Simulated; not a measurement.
Computed results, one entry a study.

```json
{"subject": "Stack of F-CC-F chair under graphene, upper layer turned by 180° in a perpendicular field", "lattice_ang": [[2.5227, 0.0, 0.0], [-1.2614, 2.1848, 0.0], [0.0, 0.0, 24.3818]], "atoms": [["F", 0.6667, 0.3333, 0.3691], ["C", 0.6667, 0.3333, 0.4254], ["C", 0.3333, 0.6667, 0.4458], ["F", 0.3333, 0.6667, 0.502], ["C", 0.6667, 0.3333, 0.6309], ["C", 1.0, 1.0, 0.6309]], "method": "plane-wave DFT, PBE-D3(BJ), built-in PAW (and 10 further levels or steps)", "program": "unnamed code", "settings_of_one_run": "cutoff 420 eV, 24×24×1 k-mesh, smearing width 0.02585 eV, 2 layers, stack of F-CC-F chair under graphene, upper layer turned by 180°", "cost": "19 runs, 7.4 min in all on 4 threads of Arm Neoverse N1, shared host (the runs of this entry)", "notes": "The program’s warnings: xc potential rough in thin density. Across the functionals the thickness runs from 5.48 to 7.46 Å; those runs use a coarser k-mesh, so they are to be compared with each other. There is no gap over 0.03 eV, with or without the field.", "results": {"gap_without_field": "none", "work_function_upper_face": "4.46 eV", "step_between_the_vacuum_levels": "-0.0481 eV", "equivalent_conductor_thickness_atoms_held": "7.02 Å", "equivalent_conductor_thickness_atoms_relaxed": "7.08 Å", "equivalent_conductor_thickness_lda": "7.46 Å", "equivalent_conductor_thickness_pbe": "7.18 Å", "equivalent_conductor_thickness_r2scan": "6.32 Å", "equivalent_conductor_thickness_hse06": "5.48 Å"}}
```

```json
{"subject": "1T-ZrS2 bilayer (AB) in a perpendicular field", "lattice_ang": [[3.5983, 0.0, -0.0], [-1.7991, 3.1162, 0.0], [0.0, 0.0, 26.6253]], "atoms": [["S", 0.6667, 0.3333, 0.338], ["Zr", 0.0, 0.0, 0.3928], ["S", 0.3333, 0.6667, 0.4475], ["S", 1.0, 1.0, 0.5525], ["Zr", 0.3333, 0.6667, 0.6072], ["S", 0.6667, 0.3333, 0.662]], "method": "plane-wave DFT, PBEsol-D3(BJ), built-in PAW (and 10 further levels or steps)", "program": "unnamed code", "settings_of_one_run": "cutoff 420 eV, 18×18×1 k-mesh, smearing width 0.05 eV, 2 layers, stack 1T-ZrS2 bilayer (AB)", "cost": "18 runs, 9.4 min in all on 4 threads of Arm Neoverse N1, shared host (the runs of this entry)", "notes": "The program’s warnings: xc potential rough in thin density. Across the functionals the thickness runs from 9.38 to 9.71 Å; those runs use a coarser k-mesh, so they are to be compared with each other. Semilocal functionals give gaps that are too small, and excitons are not included. Spin-orbit coupling is left out.", "results": {"gap_without_field": "0.706 eV", "ionisation_energy_upper_face": "6.28 eV", "electron_affinity_upper_face": "5.58 eV", "equivalent_conductor_thickness_atoms_held": "9.65 Å", "equivalent_conductor_thickness_atoms_relaxed": "9.92 Å", "equivalent_conductor_thickness_lda": "9.71 Å", "equivalent_conductor_thickness_pbe": "9.62 Å", "equivalent_conductor_thickness_r2scan": "9.47 Å", "equivalent_conductor_thickness_hse06": "9.38 Å"}}
```

[Logs are printed without paths, hosts, clocks, repeated set-up lines and the standing remarks that a program may print on its own settings, such as how far it seeks lower states.]

[Hosts, paths, dates, database ids (printed as entryN), source tags and the programs' standing remarks are cut or masked in the printed files.]

[Maps of the electrostatic potential energy from the program leave out the sawtooth potential of an applied field or a dipole correction, so their vacuum need not be flat; planar profiles and work functions include it.]
